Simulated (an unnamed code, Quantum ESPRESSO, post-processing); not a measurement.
# Thickness dependence of 1T-TiTe2, part 3 of 9

What does each added layer of 1T-TiTe2 bring in screening, and what does it do to the gap?

Quantum ESPRESSO 7.5; plane-wave DFT, PBE, GBRV ultrasoft pseudopotentials; geometry by the unnamed code with PAW datasets.

So far. Step 3 (SCF with pw.x, 1 layer: no field): The run needed 16 iterations to bring the estimated error under 1e-09 Ry; the largest force on any atom, held or free, is 0.01 eV/Å. Step 5 (Ground state, 1 layer: field 0.1 V/Å): By band count these two levels touch or overlap: there is no gap, and they are no band edges.

**6. Potential by pp.x, 1 layer**

File n1.f1.pot.in:

```
&inputpp
  prefix = 'n1.f1'
  outdir = './out'
  filplot = 'n1.f1.pot.dat'
  plot_num = 11
/
```

Launch:

```bash
> OMP_NUM_THREADS=1 mpirun -n 4 pp.x -in n1.f1.pot.in > n1.f1.pot.out
```

Read from the output:

- slope of the potential above: 0.1001 eV/Å
- upper vacuum line continued to the top atoms, over the Fermi level: 4.715 eV
- slope of the potential below: 0.09993 eV/Å
- lower vacuum line continued to the bottom atoms, over the Fermi level: 4.982 eV

The slope in the vacuum is 0.100 eV/Å for an applied 0.10 V/Å, as it should be.

**7. Bands along a path, 1 layer: no field**

The density is frozen and the levels are solved along a path.

File n1.f0.bands.in:

```
&control
  prefix = 'n1.f0.bands'
  outdir = './out'
  pseudo_dir = './pseudo'
  calculation = 'bands'
  tefield = .true.
  dipfield = .true.
/
&system
  ibrav = 0
  nat = 3
  ntyp = 2
  ecutwfc = 40
  ecutrho = 200
  occupations = 'smearing'
  smearing = 'fd'
  degauss = 0.004
  edir = 3
  emaxpos = 0.97
  eopreg = 0.04
  eamp = 0.0
  nbnd = 16
/
&electrons
  conv_thr = 1e-07
  mixing_beta = 0.4
  electron_maxstep = 120
  mixing_mode = 'local-TF'
/
ATOMIC_SPECIES
  Te  127.6000  te_pbe_v1.uspp.F.UPF
  Ti  47.8670  ti_pbe_v1.4.uspp.F.UPF
CELL_PARAMETERS angstrom
  3.75494242340160 0.00000000000000 0.00000000000000
  -1.87747121170080 3.25187552841369 -0.00000000000000
  0.00000000000000 -0.00000000000000 20.67592165310000
ATOMIC_POSITIONS crystal
  Te  0.666666666667 0.333333333333 0.415774043201
  Ti  -0.000000000000 0.000000000000 0.499999998165
  Te  0.333333333333 0.666666666667 0.584225958634
K_POINTS crystal_b
4
  0.0000000000 0.0000000000 0.0000000000 12
  0.5000000000 0.0000000000 0.0000000000 12
  0.3333333333 0.3333333333 0.0000000000 12
  0.0000000000 0.0000000000 0.0000000000 1
```

Launch:

```bash
> cp -r out/n1.f0.save out/n1.f0.bands.save
> cp out/n1.f0.xml out/n1.f0.bands.xml
> OMP_NUM_THREADS=1 mpirun -n 4 pw.x -nk 4 -in n1.f0.bands.in > n1.f0.bands.out
```

The program printed:

```text
[banner, memory and clock lines left out]
Program PWSCF v.7.5 starts

          URL

     Presently no symmetry can be used with electric field

     Atomic positions and unit cell read from directory:
     ./out/n1.f0.bands.save/

     G-vector sticks info

     bravais-lattice index     =            0
     lattice parameter (alat)  =       7.0958  a.u.
     unit-cell volume          =    1703.7218 (a.u.)^3
     number of atoms/cell      =            3
     number of atomic types    =            2
     number of electrons       =        24.00
     number of Kohn-Sham states=           16
     kinetic-energy cutoff     =      40.0000  Ry
     charge density cutoff     =     200.0000  Ry
     Exchange-correlation=  SLA  PW   PBX  PBC
                           (   1   4   3   4   0   0   0)

     celldm(1)=   7.095813  celldm(2)=   0.000000  celldm(3)=   0.000000
     celldm(4)=   0.000000  celldm(5)=   0.000000  celldm(6)=   0.000000

     crystal axes: (cart. coord. in units of alat)
               a(1) = (   1.000000   0.000000   0.000000 )
               a(2) = (  -0.500000   0.866025  -0.000000 )
               a(3) = (   0.000000  -0.000000   5.506322 )

     reciprocal axes: (cart. coord. in units 2 pi/alat)
               b(1) = (  1.000000  0.577350  0.000000 )
               b(2) = ( -0.000000  1.154701  0.000000 )
               b(3) = ( -0.000000  0.000000  0.181609 )

     PseudoPot. # 1 for Te read from file:
     ./pseudo/te_pbe_v1.uspp.F.UPF
     Pseudo is Ultrasoft + core correction, Zval =  6.0
     Generated by new atomic code, or converted to UPF format
     Using radial grid of  891 points,  5 beta functions with:
                l(1) =   0
                l(2) =   0
                l(3) =   1
                l(4) =   1
                l(5) =   2
     Q(r) pseudized with  6 coefficients,  rinner =    1.800   1.800   1.800
                                                       1.800   1.800

     PseudoPot. # 2 for Ti read from file:
     ./pseudo/ti_pbe_v1.4.uspp.F.UPF
     Pseudo is Ultrasoft + core correction, Zval = 12.0
     Generated by new atomic code, or converted to UPF format
     Using radial grid of  851 points,  6 beta functions with:
                l(1) =   0
                l(2) =   0
                l(3) =   1
                l(4) =   1
                l(5) =   2
                l(6) =   2
     Q(r) pseudized with  6 coefficients,  rinner =    1.000   1.000   1.000
                                                       1.000   1.000

     atomic species   valence    mass     pseudopotential
     Te                6.00   127.60000     Te( 1.00)
     Ti               12.00    47.86700     Ti( 1.00)

     No symmetry found

   Cartesian axes

     site n.     atom                  positions (alat units)
         1        Te     tau(   1) = (   0.5000000   0.2886751   2.2893857  )
         2        Ti     tau(   2) = (   0.0000000   0.0000000   2.7531609  )
         3        Te     tau(   3) = (  -0.0000000   0.5773503   3.2169362  )

     number of k points=    37  Fermi-Dirac smearing, width (Ry)=  0.0040
                       cart. coord. in units 2pi/alat
        k(    1) = (   0.0000000   0.0000000   0.0000000), wk =   0.0540541
        k(    2) = (   0.0416667   0.0240563   0.0000000), wk =   0.0540541
        k(    3) = (   0.0833333   0.0481125   0.0000000), wk =   0.0540541
        k(    4) = (   0.1250000   0.0721688   0.0000000), wk =   0.0540541
        k(    5) = (   0.1666667   0.0962250   0.0000000), wk =   0.0540541
        k(    6) = (   0.2083333   0.1202813   0.0000000), wk =   0.0540541
        k(    7) = (   0.2500000   0.1443376   0.0000000), wk =   0.0540541
        k(    8) = (   0.2916667   0.1683938   0.0000000), wk =   0.0540541
        k(    9) = (   0.3333333   0.1924501   0.0000000), wk =   0.0540541
        k(   10) = (   0.3750000   0.2165064   0.0000000), wk =   0.0540541
        k(   11) = (   0.4166667   0.2405626   0.0000000), wk =   0.0540541
        k(   12) = (   0.4583333   0.2646189   0.0000000), wk =   0.0540541
        k(   13) = (   0.5000000   0.2886751   0.0000000), wk =   0.0540541
        k(   14) = (   0.4861111   0.3127314   0.0000000), wk =   0.0540541
        k(   15) = (   0.4722222   0.3367877   0.0000000), wk =   0.0540541
        k(   16) = (   0.4583333   0.3608439   0.0000000), wk =   0.0540541
        k(   17) = (   0.4444444   0.3849002   0.0000000), wk =   0.0540541
        k(   18) = (   0.4305556   0.4089564   0.0000000), wk =   0.0540541
        k(   19) = (   0.4166667   0.4330127   0.0000000), wk =   0.0540541
        k(   20) = (   0.4027778   0.4570690   0.0000000), wk =   0.0540541
        k(   21) = (   0.3888889   0.4811252   0.0000000), wk =   0.0540541
        k(   22) = (   0.3750000   0.5051815   0.0000000), wk =   0.0540541
        k(   23) = (   0.3611111   0.5292377   0.0000000), wk =   0.0540541
        k(   24) = (   0.3472222   0.5532940   0.0000000), wk =   0.0540541
        k(   25) = (   0.3333333   0.5773503   0.0000000), wk =   0.0540541
        k(   26) = (   0.3055556   0.5292377   0.0000000), wk =   0.0540541
        k(   27) = (   0.2777778   0.4811252   0.0000000), wk =   0.0540541
        k(   28) = (   0.2500000   0.4330127   0.0000000), wk =   0.0540541
        k(   29) = (   0.2222222   0.3849002   0.0000000), wk =   0.0540541
        k(   30) = (   0.1944444   0.3367877   0.0000000), wk =   0.0540541
        k(   31) = (   0.1666667   0.2886751   0.0000000), wk =   0.0540541
        k(   32) = (   0.1388889   0.2405626   0.0000000), wk =   0.0540541
        k(   33) = (   0.1111111   0.1924501   0.0000000), wk =   0.0540541
        k(   34) = (   0.0833333   0.1443376   0.0000000), wk =   0.0540541
        k(   35) = (   0.0555556   0.0962250   0.0000000), wk =   0.0540541
        k(   36) = (   0.0277778   0.0481125   0.0000000), wk =   0.0540541
        k(   37) = (   0.0000000   0.0000000   0.0000000), wk =   0.0540541

     Dense  grid:    81163 G-vectors     FFT dimensions: (  32,  32, 180)

     Smooth grid:    58303 G-vectors     FFT dimensions: (  30,  30, 160)

     The potential is recalculated from file :
     ./out/n1.f0.bands.save/charge-density

     negative rho (up, down):  4.223E-03 0.000E+00

     Adding external electric field

     Computed dipole along edir(3) :
        Dipole               -0.0000 Ry au,         -0.0000 Debye
        Dipole field         -0.0000 Ry au,

        Potential amp.        0.0000 Ry
        Total length         37.5090 bohr

     Starting wfcs are   18 randomized atomic wfcs

     Band Structure Calculation
     Davidson diagonalization with overlap

     ethr =  4.17E-10,  avg # of iterations = 34.0

     End of band structure calculation

          k = 0.0000 0.0000 0.0000 (  7249 PWs)   bands (ev):

   -58.2918 -34.5355 -34.5355 -34.5036 -12.7881 -11.9689  -5.0065  -2.2470
    -2.2470  -2.2117  -0.3468  -0.3468  -0.2680   0.3582   0.3582   2.5730

          k = 0.0417 0.0241 0.0000 (  7245 PWs)   bands (ev):

   -58.2918 -34.5362 -34.5357 -34.5034 -12.7689 -11.9562  -4.9846  -2.4541
    -2.2442  -2.0315  -0.4629  -0.4168  -0.2942   0.3636   0.4098   2.4343

          k = 0.0833 0.0481 0.0000 (  7257 PWs)   bands (ev):

   -58.2916 -34.5384 -34.5362 -34.5030 -12.7118 -11.9185  -4.9196  -2.6978
    -2.2369  -1.8722  -0.8260  -0.5778  -0.3194   0.3830   0.5150   2.1202

          k = 0.1250 0.0722 0.0000 (  7253 PWs)   bands (ev):

   -58.2914 -34.5418 -34.5370 -34.5022 -12.6182 -11.8573  -4.8132  -2.9579
    -2.2286  -1.7705  -1.3350  -0.7670  -0.3561   0.4169   0.6104   1.7824

          k = 0.1667 0.0962 0.0000 (  7261 PWs)   bands (ev):

   -58.2911 -34.5463 -34.5380 -34.5013 -12.4906 -11.7750  -4.6694  -3.2315
    -2.2251  -1.9787  -1.6706  -0.9511  -0.4154   0.4586   0.6657   1.5241

          k = 0.2083 0.1203 0.0000 (  7254 PWs)   bands (ev):

   -58.2907 -34.5515 -34.5393 -34.5002 -12.3328 -11.6753  -4.4953  -3.5172
    -2.5677  -2.2336  -1.7139  -1.1108  -0.5020   0.4991   0.6730   1.4081

          k = 0.2500 0.1443 0.0000 (  7276 PWs)   bands (ev):

   -58.2903 -34.5571 -34.5406 -34.4990 -12.1504 -11.5632  -4.3095  -3.8156
    -3.1339  -2.2604  -1.8141  -1.2346  -0.6039   0.5398   0.6415   1.4403

          k = 0.2917 0.1684 0.0000 (  7276 PWs)   bands (ev):

   -58.2899 -34.5626 -34.5419 -34.4978 -11.9511 -11.4457  -4.2447  -4.0662
    -3.5656  -2.3064  -1.9664  -1.3193  -0.6983   0.5880   0.5894   1.5777

          k = 0.3333 0.1925 0.0000 (  7262 PWs)   bands (ev):

   -58.2895 -34.5678 -34.5431 -34.4966 -11.7454 -11.3318  -4.5851  -4.1984
    -3.6272  -2.3650  -2.1393  -1.3707  -0.7730   0.5340   0.6413   1.7683

          k = 0.3750 0.2165 0.0000 (  7276 PWs)   bands (ev):

   -58.2892 -34.5723 -34.5441 -34.4957 -11.5471 -11.2325  -4.9709  -4.4197
    -3.4519  -2.4248  -2.3017  -1.3990  -0.8284   0.4866   0.6897   1.9618

          k = 0.4167 0.2406 0.0000 (  7300 PWs)   bands (ev):

   -58.2889 -34.5757 -34.5449 -34.4949 -11.3730 -11.1605  -5.2912  -4.6007
    -3.2644  -2.4752  -2.4323  -1.4136  -0.8678   0.4524   0.7243   2.1054

          k = 0.4583 0.2646 0.0000 (  7310 PWs)   bands (ev):

   -58.2888 -34.5778 -34.5454 -34.4945 -11.2410 -11.1282  -5.5006  -4.7160
    -3.1266  -2.5182  -2.5083  -1.4205  -0.8925   0.4324   0.7422   2.1706

          k = 0.5000 0.2887 0.0000 (  7312 PWs)   bands (ev):

   -58.2887 -34.5785 -34.5456 -34.4943 -11.1782 -11.1331  -5.5733  -4.7555
    -3.0750  -2.5489  -2.5198  -1.4226  -0.9012   0.4259   0.7470   2.1841

          k = 0.4861 0.3127 0.0000 (  7292 PWs)   bands (ev):

   -58.2887 -34.5784 -34.5458 -34.4943 -11.1750 -11.1310  -5.5655  -4.7509
    -3.0733  -2.5729  -2.5112  -1.5265  -0.8236   0.4274   0.7438   2.1826

          k = 0.4722 0.3368 0.0000 (  7282 PWs)   bands (ev):

   -58.2887 -34.5781 -34.5464 -34.4942 -11.1657 -11.1247  -5.5422  -4.7371
    -3.0688  -2.6210  -2.5087  -1.7484  -0.6771   0.4323   0.7340   2.0595

          k = 0.4583 0.3608 0.0000 (  7278 PWs)   bands (ev):

   -58.2887 -34.5776 -34.5474 -34.4942 -11.1506 -11.1145  -5.5034  -4.7144
    -3.0648  -2.6852  -2.5194  -2.0100  -0.5289   0.4411   0.7177   1.9017

          k = 0.4444 0.3849 0.0000 (  7282 PWs)   bands (ev):

   -58.2886 -34.5769 -34.5488 -34.4940 -11.1304 -11.1008  -5.4494  -4.6834
    -3.0698  -2.7650  -2.5415  -2.2778  -0.3934   0.4543   0.6952   1.7418

          k = 0.4306 0.4090 0.0000 (  7280 PWs)   bands (ev):

   -58.2886 -34.5760 -34.5505 -34.4939 -11.1061 -11.0842  -5.3806  -4.6449
    -3.1064  -2.8598  -2.5715  -2.5176  -0.2710   0.4712   0.6666   1.5998

          k = 0.4167 0.4330 0.0000 (  7295 PWs)   bands (ev):

   -58.2885 -34.5749 -34.5524 -34.4938 -11.0790 -11.0654  -5.2972  -4.6003
    -3.2200  -2.9678  -2.6761  -2.6052  -0.1596   0.4893   0.6325   1.4881

          k = 0.4028 0.4571 0.0000 (  7307 PWs)   bands (ev):

   -58.2885 -34.5736 -34.5545 -34.4936 -11.0507 -11.0453  -5.2000  -4.5515
    -3.4225  -3.0846  -2.7357  -2.6386  -0.0566   0.5041   0.5938   1.4146

          k = 0.3889 0.4811 0.0000 (  7301 PWs)   bands (ev):

   -58.2884 -34.5722 -34.5567 -34.4935 -11.0250 -11.0230  -5.0896  -4.5016
    -3.6632  -3.2032  -2.7428  -2.6686   0.0395   0.5102   0.5516   1.3842

          k = 0.3750 0.5052 0.0000 (  7315 PWs)   bands (ev):

   -58.2884 -34.5706 -34.5590 -34.4934 -11.0056 -10.9983  -4.9676  -4.4550
    -3.9036  -3.3140  -2.7321  -2.6929   0.1288   0.5046   0.5080   1.3973

          k = 0.3611 0.5292 0.0000 (  7323 PWs)   bands (ev):

   -58.2884 -34.5690 -34.5613 -34.4933 -10.9886 -10.9790  -4.8364  -4.4181
    -4.1247  -3.4056  -2.7187  -2.7094   0.2094   0.4666   0.4884   1.4491

          k = 0.3472 0.5533 0.0000 (  7331 PWs)   bands (ev):

   -58.2883 -34.5672 -34.5634 -34.4932 -10.9753 -10.9677  -4.7049  -4.3977
    -4.3094  -3.4661  -2.7167  -2.7106   0.2730   0.4366   0.4654   1.5310

          k = 0.3333 0.5774 0.0000 (  7317 PWs)   bands (ev):

   -58.2883 -34.5654 -34.5654 -34.4932 -10.9669 -10.9669  -4.6274  -4.3983
    -4.3982  -3.4868  -2.7132  -2.7132   0.2980   0.4399   0.4399   1.6339

          k = 0.3056 0.5292 0.0000 (  7325 PWs)   bands (ev):

   -58.2884 -34.5686 -34.5616 -34.4933 -11.0061 -10.9704  -4.7685  -4.4447
    -4.1430  -3.4146  -2.7651  -2.6687   0.2547   0.3923   0.5208   1.4209

          k = 0.2778 0.4811 0.0000 (  7303 PWs)   bands (ev):

   -58.2885 -34.5703 -34.5577 -34.4937 -11.1083 -11.0070  -4.8254  -4.4859
    -3.7872  -3.2458  -2.8893  -2.5664   0.1939   0.3564   0.5795   1.2606

          k = 0.2500 0.4330 0.0000 (  7287 PWs)   bands (ev):

   -58.2887 -34.5703 -34.5539 -34.4943 -11.2719 -11.0793  -4.7234  -4.4650
    -3.4441  -3.0575  -3.0340  -2.4026   0.1129   0.3327   0.6133   1.1801

          k = 0.2222 0.3849 0.0000 (  7291 PWs)   bands (ev):

   -58.2890 -34.5686 -34.5502 -34.4953 -11.4829 -11.1837  -4.4800  -4.3640
    -3.4039  -2.9765  -2.7994  -2.1867  -0.0009   0.3187   0.6597   1.1629

          k = 0.1944 0.3368 0.0000 (  7279 PWs)   bands (ev):

   -58.2894 -34.5651 -34.5469 -34.4964 -11.7202 -11.3111  -4.1875  -4.1721
    -3.5766  -2.6821  -2.5419  -1.9437  -0.1212   0.3167   0.7000   1.2127

          k = 0.1667 0.2887 0.0000 (  7259 PWs)   bands (ev):

   -58.2899 -34.5604 -34.5439 -34.4978 -11.9628 -11.4499  -4.1330  -3.9515
    -3.3977  -2.4340  -2.2618  -1.7063  -0.2168   0.3392   0.6867   1.3624

          k = 0.1389 0.2406 0.0000 (  7239 PWs)   bands (ev):

   -58.2904 -34.5548 -34.5413 -34.4992 -12.1926 -11.5880  -4.3424  -3.6756
    -2.8875  -2.2552  -1.9807  -1.4969  -0.2743   0.4057   0.6239   1.6018

          k = 0.1111 0.1925 0.0000 (  7251 PWs)   bands (ev):

   -58.2908 -34.5490 -34.5392 -34.5006 -12.3960 -11.7148  -4.5632  -3.3781
    -2.3951  -2.0423  -1.7772  -1.2826  -0.2987   0.5103   0.5417   1.7170

          k = 0.0833 0.1443 0.0000 (  7251 PWs)   bands (ev):

   -58.2912 -34.5436 -34.5376 -34.5018 -12.5629 -11.8215  -4.7506  -3.0740
    -2.2534  -1.7382  -1.5124  -1.0039  -0.3039   0.4626   0.5779   1.7849

          k = 0.0556 0.0962 0.0000 (  7253 PWs)   bands (ev):

   -58.2916 -34.5393 -34.5364 -34.5028 -12.6866 -11.9020  -4.8909  -2.7748
    -2.2385  -1.8313  -0.9312  -0.7045  -0.3014   0.4011   0.5343   2.0500

          k = 0.0278 0.0481 0.0000 (  7251 PWs)   bands (ev):

   -58.2918 -34.5365 -34.5357 -34.5034 -12.7625 -11.9520  -4.9774  -2.4904
    -2.2435  -2.0040  -0.4915  -0.4554  -0.2939   0.3666   0.4235   2.3962

          k = 0.0000 0.0000 0.0000 (  7249 PWs)   bands (ev):

   -58.2918 -34.5355 -34.5355 -34.5036 -12.7881 -11.9689  -5.0065  -2.2470
    -2.2470  -2.2117  -0.3468  -0.3468  -0.2680   0.3582   0.3582   2.5730

     XML data file, pseudopotentials, collected wavefunctions

```

This step gave:

- dipole along the normal: 0 e·Å
- valence top, on the run's zero: -0.3468 eV
- conduction bottom, on the run's zero: -0.9012 eV

Band numbers count within the set of bands kept for display. Electronic bands along the path, in eV, zero at the Fermi level; # counts the bands kept:

| point | #3 | #4 | #5 | #6 | #7 | #8 | #9 | #10 |
| --- | --- | --- | --- | --- | --- | --- | --- | --- |
| Γ | -1.46 | -1.42 | 0.44 | 0.44 | 0.52 | 1.15 | 1.15 | 3.36 |
| halfway | -2.34 | -1.47 | -1.02 | -0.44 | 0.19 | 1.33 | 1.43 | 2.23 |
| M | -2.28 | -1.76 | -1.73 | -0.63 | -0.11 | 1.22 | 1.54 | 2.97 |
| halfway | -2.43 | -2.18 | -1.89 | -1.81 | 0.63 | 1.28 | 1.42 | 2.28 |
| K | -3.61 | -2.70 | -1.92 | -1.92 | 1.09 | 1.23 | 1.23 | 2.42 |
| halfway | -2.61 | -1.64 | -1.47 | -0.92 | 0.57 | 1.13 | 1.48 | 2.15 |
| Γ | -1.46 | -1.42 | 0.44 | 0.44 | 0.52 | 1.15 | 1.15 | 3.36 |

The electronic bands as a text plot (rows in eV, shown from -4.8 to 2.0 only):

```
    1.8 |                                       **
    1.5 |    *******  **************          **********
    1.3 |***************************************    *************
    1.0 |                             **************
    0.7 |                          ***          ******
    0.4 |*********               **                   ***********
    0.1 |   ***   ******       **                           **
   -0.2 |   *  **       *******                           ****
   -0.4 |    **  *****                                  **
   -0.7 |             *********                       **  **
   -1.0 |   ********           *                    **  ******
   -1.3 | **   **   ****        *               ****  ****    **
   -1.6 |******************      *            **    *************
   -1.8 |   *    *         *******************    **          **
   -2.1 |    **                   **        ******    **    **
   -2.4 |      ** **     **************     ****          **
   -2.7 |        *  **  *           *  *****  ********  **
   -3.0 |         **  **             *      **        **
   -3.2 |           **                **  **        **
   -3.5 |         *******              *****    ****  **
   -3.8 |      ***    ** ****   ******* **  ******      **
   -4.1 |******         *    ***      **  ****            *******
   -4.4 |                **         **
   -4.6 |                  *********
         Γ                   M           K                      Γ
```

By band count these two levels touch or overlap: there is no gap, and they are no band edges.

**8. Polarisability from the dipole between 0 and 0.1 V/A, 1 layer**

Read from the output:

```
change of slope in the vacuum : 0.09999 eV/Å
polarisability a cell         : 5.985 Å³
sheet polarisability 4πα/A    : 6.159 Å
```

The change of the potential energy, second field less first by z:

z (Å), change of the potential energy, second field less first (eV) and a bar from the least value:
```
      0.0     -0.362 #######
      0.5     -0.675 
      1.0     -0.625 #
      1.5     -0.575 ##
      2.0     -0.525 ###
      2.5     -0.475 #####
      3.0     -0.425 ######
      3.5     -0.375 #######
      4.0     -0.325 ########
      4.5     -0.275 #########
      5.0     -0.226 ##########
      5.5     -0.176 ###########
      6.0     -0.128 ############
      6.5     -0.083 #############
      7.0     -0.045 ##############
      7.5     -0.020 ###############
      8.0     -0.009 ###############
      8.5     -0.004 ###############
      9.0     -0.002 ###############
      9.5     -0.003 ###############
     10.0     -0.002 ###############
     10.5      0.001 ###############
     11.0      0.003 ###############
     11.5      0.002 ###############
     12.0      0.003 ###############
     12.5      0.006 ###############
     13.0      0.014 ################
     13.5      0.035 ################
     14.0      0.069 #################
     14.5      0.113 ##################
     15.0      0.160 ###################
     15.5      0.209 ####################
     16.0      0.259 #####################
     16.5      0.309 ######################
     17.0      0.359 #######################
     17.5      0.409 #########################
     18.0      0.459 ##########################
     18.5      0.509 ###########################
     19.0      0.559 ############################
     19.5      0.609 #############################
     20.0      0.650 ##############################
     20.5     -0.071 ##############
```

(Part 3 of 9 ends here.)

[Logs are printed without paths, hosts, clocks, repeated set-up lines and the standing remarks that a program may print on its own settings, such as how far it seeks lower states.]

[Hosts, paths, dates, database ids (printed as entryN), source tags and the programs' standing remarks are cut or masked in the printed files.]

[Maps of the electrostatic potential energy from the unnamed code leave out the sawtooth potential of an applied field or a dipole correction, so their vacuum need not be flat; planar profiles and work functions include it.]
